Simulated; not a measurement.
# Simulated STM of Cr monolayer on Ta(110), started ferromagnetic, part 3 of 4

Aim: Tersoff-Hamann images and vacuum spectra of Cr monolayer on Ta(110), started ferromagnetic.

Plane-wave DFT, PBE, built-in PAW (the session's first sound run).

So far, work function, upper face (eV): step 2 (relaxing the slab) 4.19.

In doubt: warnings of the run leave room for a lower electronic state (step 3), so energies may not be the lowest and differences between runs may mislead.

## 3. Band densities for the images (continued)

Level of this step: plane-wave DFT, PBE, built-in PAW; Tersoff-Hamann images.

Local density of states 4 A over the top atom against energy, zero at the Fermi level; values in e/(Å³ eV):

| energy (eV) | mean over the cell | over the first top atom | over the second top atom | over Cr (atom 9) | over Ta (atom 7) |
| --- | --- | --- | --- | --- | --- |
| -1.90 | 3.0e-6 | 3.0e-6 | 3.0e-6 | 3.0e-6 | 3.0e-6 |
| -1.70 | 8.1e-6 | 7.9e-6 | 7.9e-6 | 7.9e-6 | 8.1e-6 |
| -1.50 | 1.2e-5 | 1.2e-5 | 1.2e-5 | 1.2e-5 | 1.3e-5 |
| -1.30 | 1.8e-5 | 1.8e-5 | 1.8e-5 | 1.8e-5 | 1.9e-5 |
| -1.10 | 4.4e-5 | 4.3e-5 | 4.3e-5 | 4.3e-5 | 4.6e-5 |
| -0.90 | 6.8e-5 | 6.8e-5 | 6.8e-5 | 6.8e-5 | 6.9e-5 |
| -0.70 | 7.2e-5 | 7.0e-5 | 7.0e-5 | 7.0e-5 | 7.4e-5 |
| -0.50 | 8.3e-5 | 7.9e-5 | 7.9e-5 | 7.9e-5 | 8.4e-5 |
| -0.30 | 1.2e-4 | 1.1e-4 | 1.1e-4 | 1.1e-4 | 1.2e-4 |
| -0.10 | 8.2e-5 | 7.6e-5 | 7.6e-5 | 7.6e-5 | 8.7e-5 |
| -0.05 | 9.1e-5 | 8.6e-5 | 8.6e-5 | 8.6e-5 | 9.5e-5 |
| 0.05 | 1.2e-4 | 1.2e-4 | 1.2e-4 | 1.2e-4 | 1.2e-4 |
| 0.10 | 1.1e-4 | 1.1e-4 | 1.1e-4 | 1.1e-4 | 1.1e-4 |
| 0.30 | 9.7e-5 | 9.6e-5 | 9.6e-5 | 9.6e-5 | 9.6e-5 |
| 0.50 | 1.1e-4 | 1.1e-4 | 1.1e-4 | 1.1e-4 | 1.1e-4 |
| 0.70 | 1.9e-4 | 2.0e-4 | 2.0e-4 | 2.0e-4 | 1.8e-4 |
| 0.90 | 2.9e-4 | 3.0e-4 | 3.0e-4 | 3.0e-4 | 2.8e-4 |
| 1.10 | 3.5e-4 | 3.6e-4 | 3.6e-4 | 3.6e-4 | 3.4e-4 |
| 1.30 | 4.1e-4 | 4.2e-4 | 4.2e-4 | 4.2e-4 | 4.0e-4 |
| 1.50 | 3.7e-4 | 3.8e-4 | 3.8e-4 | 3.8e-4 | 3.7e-4 |
| 1.70 | 3.5e-4 | 3.6e-4 | 3.6e-4 | 3.6e-4 | 3.4e-4 |
| 1.90 | 4.4e-4 | 4.6e-4 | 4.6e-4 | 4.6e-4 | 4.3e-4 |

Spin polarisation of the vacuum states at 4 A against energy, zero at the Fermi level:

| energy (eV) | mean over the cell | over the first top atom | over the second top atom | over Cr (atom 9) | over Ta (atom 7) |
| --- | --- | --- | --- | --- | --- |
| -1.90 | 0.590 | 0.557 | 0.557 | 0.557 | 0.590 |
| -1.70 | 0.666 | 0.623 | 0.623 | 0.623 | 0.691 |
| -1.50 | 0.317 | 0.342 | 0.342 | 0.342 | 0.297 |
| -1.30 | 0.333 | 0.341 | 0.341 | 0.341 | 0.327 |
| -1.10 | 0.656 | 0.646 | 0.646 | 0.646 | 0.665 |
| -0.90 | 0.656 | 0.653 | 0.653 | 0.653 | 0.653 |
| -0.70 | -0.0113 | -0.0467 | -0.0467 | -0.0467 | 0.00805 |
| -0.50 | -0.201 | -0.238 | -0.238 | -0.238 | -0.200 |
| -0.30 | -0.0949 | -0.0866 | -0.0866 | -0.0866 | -0.112 |
| -0.10 | -0.466 | -0.438 | -0.438 | -0.438 | -0.507 |
| -0.05 | -0.374 | -0.341 | -0.341 | -0.341 | -0.417 |
| 0.05 | -0.794 | -0.805 | -0.805 | -0.805 | -0.794 |
| 0.10 | -0.529 | -0.520 | -0.520 | -0.520 | -0.540 |
| 0.30 | -0.0753 | -0.0385 | -0.0385 | -0.0385 | -0.101 |
| 0.50 | -0.0469 | -0.0190 | -0.0190 | -0.0190 | -0.0722 |
| 0.70 | 0.159 | 0.186 | 0.186 | 0.186 | 0.146 |
| 0.90 | 0.157 | 0.157 | 0.157 | 0.157 | 0.165 |
| 1.10 | -0.0995 | -0.111 | -0.111 | -0.111 | -0.0882 |
| 1.30 | 0.222 | 0.200 | 0.200 | 0.200 | 0.241 |
| 1.50 | -0.195 | -0.186 | -0.186 | -0.186 | -0.205 |
| 1.70 | -0.260 | -0.251 | -0.251 | -0.251 | -0.270 |
| 1.90 | 0.0531 | 0.0586 | 0.0586 | 0.0586 | 0.0444 |

States from 0 to 0.5 eV. The planar mean of the window's density by height over the top atom:

| height over the top atom (Å) | planar mean of the window's density (e/Å³) |
| --- | --- |
| 1.50 | 0.00701 |
| 1.75 | 0.00442 |
| 2.00 | 0.00275 |
| 2.25 | 0.00169 |
| 2.50 | 0.00104 |
| 2.75 | 6.4e-4 |
| 3.00 | 3.9e-4 |
| 3.25 | 2.4e-4 |
| 3.50 | 1.4e-4 |
| 3.75 | 8.7e-5 |
| 4.00 | 5.2e-5 |
| 4.25 | 3.1e-5 |
| 4.50 | 1.9e-5 |
| 4.75 | 1.1e-5 |
| 5.00 | 6.6e-6 |
| 5.25 | 3.9e-6 |
| 5.50 | 2.3e-6 |
| 5.75 | 1.4e-6 |
| 6.00 | 8.1e-7 |
| 6.25 | 4.8e-7 |
| 6.50 | 2.8e-7 |
| 6.75 | 1.7e-7 |
| 7.00 | 9.9e-8 |

Projected DOS per atom over height of the atomic layer and energy from the Fermi level. Layers: Ta2 Ta2 Ta2 Ta2 Cr2 from below.

Ten even steps from '_' (0.09 states/eV) to '@' (2.90 states/eV), each cell a mean:
```
==------__
==------__
==--::::..
::....::::
--....::::
--....::==
::....::%%
::....::%%
--::::..**
++----..##
##==++::@@
++====--%%
++++==--**
====++++**
......::::
......::::
----::==--
::--::--..
..::::::..
..::::::__
__......__
__________
```
Columns: height of the atomic layer (Å) from 8.5 to 17.4 (not evenly spaced); rows upwards: energy from the Fermi level (eV) from -4.97 to 3.78.

Site moment by atom:

| atom | site moment (μB) |
| --- | --- |
| Ta1 | 0.001 |
| Ta2 | 0.001 |
| Ta3 | -0.004 |
| Ta4 | -0.004 |
| Ta5 | 0.004 |
| Ta6 | 0.004 |
| Ta7 | -0.077 |
| Ta8 | -0.077 |
| Cr9 | 0.677 |
| Cr10 | 0.677 |

Spin density in the ca plane at fractional y = 0.000, with atoms of Ta and Cr within 0.2 Å of it.

Values in units of 1e-1 e/Å³, 7 rows by 16 columns, each cell a mean:
```
 0.0  0.0  0.0  0.0  0.0  0.0  0.0  0.0  1.3  3.0  0.1  0.0  0.0  0.0  0.0  0.0
 0.0  0.0  0.0  0.0  0.0  0.0  0.0 -0.1  0.1  0.4  0.1  0.0  0.0  0.0  0.0  0.0
 0.0  0.0  0.0  0.0  0.0  0.0 -0.1 -0.1 -0.1  0.1  0.0  0.0  0.0  0.0  0.0  0.0
 0.0  0.0  0.0  0.0  0.0  0.0 -0.1 -0.1 -0.1  0.0  0.0  0.0  0.0  0.0  0.0  0.0
 0.0  0.0  0.0  0.0  0.0  0.0  0.0 -0.1  0.0  0.1  0.1  0.0  0.0  0.0  0.0  0.0
 0.0  0.0  0.0  0.0  0.0  0.0  0.0 -0.1  0.2  0.7  0.1  0.0  0.0  0.0  0.0  0.0
 0.0  0.0  0.0  0.0  0.0  0.0  0.0  0.0  1.8  4.4  0.1  0.0  0.0  0.0  0.0  0.0
```
Columns run along c (16.0 Å, from fractional 0.33 to 0.94 of the cell), rows up along a (4.7 Å). Atoms in or near the plane, at fractional coordinates: Ta at (0.33, 0.00), Ta at (0.42, 0.50), Ta at (0.50, 0.00), Ta at (0.60, 0.50), Cr at (0.67, 0.00).

Band density in the ca plane at fractional y = 0.000, with atoms of Ta and Cr within 0.2 Å of it.

Ten steps, logarithmic in the rise over the least value, from '0' (0.00 Å⁻³) to '9' (0.20 Å⁻³), each cell a mean:
```
33322222222233332111012589732100000000000000
33222222222123211111111356432100000000000000
22111122211122211111111123321100000000000000
21111122111112221112211112221100000000000000
21111233222211122112321112221100000000000000
21222333332211112232232211221100000000000000
21222333322211122222332111221100000000000000
21111133111111221112321112221100000000000000
21111122211112221122211122221100000000000000
32111122221123211111111234432100000000000000
33222222222233222111012477632100000000000000
33332222223333332111012699742100000000000000
```
Columns run along c (16.0 Å, from fractional 0.33 to 0.94 of the cell), rows up along a (4.7 Å). Atoms in or near the plane, at fractional coordinates: Ta at (0.33, 0.00), Ta at (0.42, 0.50), Ta at (0.50, 0.00), Ta at (0.60, 0.50), Cr at (0.67, 0.00).

Band density in the ca plane at fractional y = 0.000, with atoms of Ta and Cr within 0.2 Å of it.

Ten steps, logarithmic in the rise over the least value, from '0' (0.0 Å⁻³) to '9' (1.3 Å⁻³), each cell a mean:
```
44432222223334332211123589742100000000000000
43222222222234322221112356431100000000000000
32211122222223222222111123321100000000000000
22111123222222222222211122221100000000000000
22222233222222222222331112221100000000000000
22223433333222222232332211221100000000000000
22222333332222222222332112221100000000000000
22211233222222222222321112221100000000000000
22111122222222222222211122221100000000000000
33211122222233322221111244421100000000000000
44332222222234322211112477632100000000000000
34432222223333432111123699842100000000000000
```
Columns run along c (16.0 Å, from fractional 0.33 to 0.94 of the cell), rows up along a (4.7 Å). Atoms in or near the plane, at fractional coordinates: Ta at (0.33, 0.00), Ta at (0.42, 0.50), Ta at (0.50, 0.00), Ta at (0.60, 0.50), Cr at (0.67, 0.00).

By hand: a state at energy E under a flat barrier decays with κ = 0.512 √(barrier in eV) Å⁻¹. For the window at +0.1 V the mean barrier is 4.12 − (+0.05) = 4.07 eV, so κ = 1.03 Å⁻¹ for states at the zone centre; the fit gives 1.01 Å⁻¹. It is smaller, as where the barrier has not reached its full height so near the surface.

Over the biases and setpoints the corrugation runs from 0.025 to 0.073 Å.

## 4. A changed input

A run with a changed input: it repeats the earlier run that gave the images with kpoints.mp_grid.grid from [14, 18, 1] to [3, 5, 1]; its output block differs too.

The input, input.yaml:

```yaml
crystal:
  lattice:
    - [4.6810468915, 0.0, 0.0]
    - [0.0, 3.31, 0.0]
    - [0.0, 0.0, 26.1060129824]
  atoms:
    - { symbol: Ta, position: [0.0, 0.0, 0.3255954866] }
    - { symbol: Ta, position: [0.5, 0.5, 0.3255954866] }
    - { symbol: Ta, position: [0.0, 0.5, 0.4152500596] }
    - { symbol: Ta, position: [0.5, 0.0, 0.4152500596] }
    - { symbol: Ta, position: [0.0, 0.0, 0.5042514355] }
    - { symbol: Ta, position: [0.5, 0.5, 0.5042514355] }
    - { symbol: Ta, position: [0.0, 0.5, 0.5963944407] }
    - { symbol: Ta, position: [0.5, 0.0, 0.5963944407] }
    - { symbol: Cr, position: [0.0, 0.0, 0.6671887512], spin: 3.0 }
    - { symbol: Cr, position: [0.5, 0.5, 0.6671887512], spin: 3.0 }
magnetization:
  spin_polarized: true
kpoints:
  mp_grid: { grid: [3, 5, 1] }
hamiltonian:
  xc: pbe
scf:
  occupations: { method: fermi_dirac, width: 0.05 }
  convergence: { dr2_threshold: 1.0e-09 }
  n_extra_bands: 22
efield:
  axis: 3
  dipole_correction: true
  ramp_position: 0.97
  ramp_width: 0.06
output:
  band_densities: [{ e_range: [-0.5, 0] }, { e_range: [0, 0.5] }]
  write_potential: true
  write_density: true
  volumetric_format: npy
```

On the command line:

```sh
> dft run input.yaml --threads 4 --pin off --max-ram 6144MiB --backend cpu --events-out ev --progress --plain --runs-dir out
```

Numbers of over 12 decimals in the logs are rounded to 6 here.

The program printed:

```text
[...]
Crystal: 10 atoms, lattice volume = 404.493 Å³
Basis set: ecut = 420 eV, 7971 PW (Γ)
Bands: 88, of which v1, the nominal top of the filled ones, is band 66 counted from 1 (65 counted from 0)
Symmetry: 8 space group operations
k-points: 6 of 15
[...]
Starting moments: Σ|m| = 6 μB on 2 of 10 sites
[...]
SCF iter   1: F=—  HF=-86215.156959 eV  |F-HF|=—  |Δ(HF+E_count)|=         —  Δρ=6.86e-2 (↑6.86e-2 ↓2.55e-2)  dr2=1.65e2  dr2_m=3.35e0  M=2.495 μB ∫|m|=3.579 μB  β_m=0.51  ethr=3.10e-3  p=0.000 e·Å  D=1.42e-7 V/Å  ΔV_dip=-0.00 eV  dr2_dipole=9.08e-1  V_vac-E_F(+/−)=7.50/7.50 eV  ⟨swp⟩=8.9  Hψ=5105  notcnv=0  defer=5
[...]
SCF iter  17: F=-86207.750759 eV  HF=-86207.750759 eV  |F-HF|=4.07e-10  |Δ(HF+E_count)|=  5.82e-11  Δρ=9.88e-8 (↑9.88e-8 ↓7.54e-8)  dr2=4.23e-10  dr2_m=8.72e-12  M=1.186 μB ∫|m|=1.845 μB  ethr=1.00e-12  p=0.063 e·Å  D=2.80e-2 V/Å  ΔV_dip=-0.73 eV  dr2_dipole=2.19e-11  V_vac-E_F(+/−)=4.12/4.85 eV  ⟨swp⟩=12.6  Hψ=4559  notcnv=0
SCF 1 converged in 17 iterations: F = -86207.750759 eV  dr2 = 4.23e-10
[...]
Symmetry: 4 space group operations
[...]
SCF iter  13: F=-86207.855835 eV  HF=-86207.855835 eV  |F-HF|=2.62e-10  |Δ(HF+E_count)|=  2.91e-11  Δρ=3.52e-8 (↑3.52e-8 ↓3.52e-8)  dr2=1.85e-10  dr2_m=4.56e-13  M=0.000 μB ∫|m|=5.383 μB  ethr=1.00e-12  p=0.070 e·Å  D=3.14e-2 V/Å  ΔV_dip=-0.82 eV  dr2_dipole=8.09e-11  V_vac-E_F(+/−)=4.01/4.83 eV  ⟨swp⟩=1.0  Hψ=2160  notcnv=0
SCF 2 converged in 13 iterations: F = -86207.855835 eV  dr2 = 1.85e-10
[...]
SCF iter   2: F=-86207.855835 eV  HF=-86207.855835 eV  |F-HF|=1.31e-10  |Δ(HF+E_count)|=  4.37e-11  Δρ=2.69e-8 (↑2.63e-8 ↓2.69e-8)  dr2=1.04e-10  dr2_m=2.55e-13  M=0.000 μB ∫|m|=5.383 μB  β_m=0.30  ethr=1.00e-12  p=0.070 e·Å  D=3.14e-2 V/Å  ΔV_dip=-0.82 eV  dr2_dipole=4.52e-11  V_vac-E_F(+/−)=4.01/4.83 eV  ⟨swp⟩=13.7  Hψ=3082  notcnv=0  κ⁻¹=1.0e0(r=1)
density mixer auto → broyden: no gap read (density of states about μ 2.54 of a free-electron gas's, 70 screened modes)
SCF iter   3: F=-86207.855835 eV  HF=-86207.855835 eV  |F-HF|=8.73e-11  |Δ(HF+E_count)|=  1.02e-10  Δρ=5.93e-9 (↑5.93e-9 ↓4.89e-9)  dr2=1.13e-12  dr2_m=1.92e-14  M=-0.000 μB ∫|m|=5.383 μB  ethr=1.00e-12  p=0.070 e·Å  D=3.14e-2 V/Å  ΔV_dip=-0.82 eV  dr2_dipole=7.74e-15  V_vac-E_F(+/−)=4.01/4.83 eV  ⟨swp⟩=1.0  Hψ=2160  notcnv=0
SCF 3 converged in 3 iterations: F = -86207.855835 eV  dr2 = 1.13e-12
[...]
SCF iter   5: F=—  HF=-86207.855851 eV  |F-HF|=—  |Δ(HF+E_count)|=   3.64e-3  Δρ=8.47e-5 (↑8.47e-5 ↓8.47e-5)  dr2=3.12e-4  dr2_m=1.52e-6  M=-0.000 μB ∫|m|=5.375 μB  ethr=7.58e-7  p=0.070 e·Å  D=3.12e-2 V/Å  ΔV_dip=-0.81 eV  dr2_dipole=5.55e-5  V_vac-E_F(+/−)=4.01/4.83 eV  ⟨swp⟩=1.0  Hψ=3024  notcnv=0
an SCF towards the filling of the open d shells in which the orbitals that avoid the neighbouring atoms hold both spins ahead of the others, with 4 of the crystal's symmetry operations given up, reached no lower state that the run goes on to. This is no proof of a minimum
WARN: the starting moments were not kept: 1 of 2 ended reversed and 1 kept their direction, counting a site from 0.1 of the cell's largest site moment. The largest reversed, site 9 (counted from 0, in the order of the report's site_moments_mub), started with +3.0 μB and closes at -2.0e0 μB in its sphere. The net magnetisation is 3.2e-8 μB in size, at most 0.1 of the 6 μB that the starting moments add up to as vectors [...]
[...]
SCF converged after 3 iterations
an eigenvalue changed by more than its tolerance at an iteration that met the thresholds in force, so the SCF went on 1 time: the last check found none over its tolerance
Magnetization: -0.0000 μB (66.0000 up, 66.0000 down)
Absolute magnetization: 5.3857 μB (∫|ρ↑−ρ↓|, with the PAW one-centre terms)
[...]
Per-site moments (μB) at R_I (Å): [(0.023811, 1.182449), (-0.023811, 1.182449), (0.016399, 1.176713), (-0.016399, 1.176713), (-0.028552, 1.176713), (0.028552, 1.176713), (-0.160443, 1.023358), (0.160443, 1.023358), (2.030447, 1.023358), (-2.030447, 1.023358)]
Free energy (F): -86207.855835 eV
[...]
Internal energy: -86207.751329 eV  (E = F + TS)
E sigma→0 (E₀):  -86207.803582 eV
Entropy (-TS):   -0.104506 eV (-10.451 meV/atom)
Fermi energy:    5.342764 eV
Dipole field:    D = 0.031394 V/Å  (p = 0.070177 e·Å, saw-weighted, corrected)
Work function:   Φ+ = 4.0080 eV   Φ− = 4.8276 eV
[...]
--- Band table (eV; the first three rows and the last of 12) ---
  k-point 0 ↑: bands = [... 62 lower, 5.2007, 5.3336, 5.7942, 5.8202, 6.0081, 6.1364, 6.3565, 6.5956, ... 18 higher]
  k-point 1 ↑: bands = [... 62 lower, 5.0074, 5.0992, 5.2726, 5.5076, 5.5534, 5.6730, 5.9125, 6.2273, ... 18 higher]
  k-point 2 ↑: bands = [... 62 lower, 4.6338, 4.7396, 4.7956, 5.1638, 5.2949, 5.3463, 5.4509, 5.8053, ... 18 higher]
  k-point 5 ↓: bands = [... 62 lower, 4.9920, 4.9975, 5.1821, 5.2309, 5.3761, 5.5233, 5.8142, 5.8293, ... 18 higher]
--- Band densities, each state counted as filled ---
  window                                       electrons  max residual (eV)  cut levels
  e_range: [-0.5, 0]                 3.933333 + 3.933333             7.5e-7           0
  e_range: [0, 0.5]                  2.933333 + 2.933333             6.9e-7           0
```

Elapsed: 3 min, on 4 threads of Arm Neoverse V2, shared host; peak memory 1.5 GiB.

| quantity | this run | earlier run | difference |
| --- | --- | --- | --- |
| work function, upper face (eV) | 4.008 | 4.122 | -0.11 |
| work function, lower face (eV) | 4.828 | 4.816 | 0.012 |
| dipole along the normal (e·Å) | 0.07018 | 0.05937 | 0.011 |
| total moment (μB) | -3.24e-8 | 1.338 | -1.3 |
| decay constant at -0.5 V (Å⁻¹) | 1.070 | 1.098 | -0.028 |
| corrugation at -0.5 V, setpoint from 3.5 Å (Å) | 0.02124 | 0.06355 | -0.042 |
| corrugation at -0.5 V, setpoint from 3.5 Å, polarised tip (Å) | 0.07512 | 0.05437 | 0.021 |
| decay constant at +0.5 V (Å⁻¹) | 1.071 | 1.018 | 0.054 |
| corrugation at +0.5 V, setpoint from 3.5 Å (Å) | 0.03258 | 0.02491 | 0.0077 |

What moves beyond 0.01 in its unit (for the dipole 0.5 % and 5e-5 e·Å, for corrugations under 0.1 Å a tenth of their size): total moment (-1.34 μB), dipole along the normal (+0.0108 e·Å), work function, upper face (-0.114 eV), corrugation at -0.5 V, setpoint from 3.5 Å (-0.0423 Å) and decay constant at +0.5 V (+0.0537 Å⁻¹), among others.

The change shows in the results, which are not taken further.

[end of part 3 of 4]

[Logs are printed without paths, hosts, clocks, repeated set-up lines and the standing remarks that a program may print on its own settings, such as how far it seeks lower states.]

[Hosts, paths, dates, database ids (printed as entryN), source tags and the programs' standing remarks are cut or masked in the printed files.]
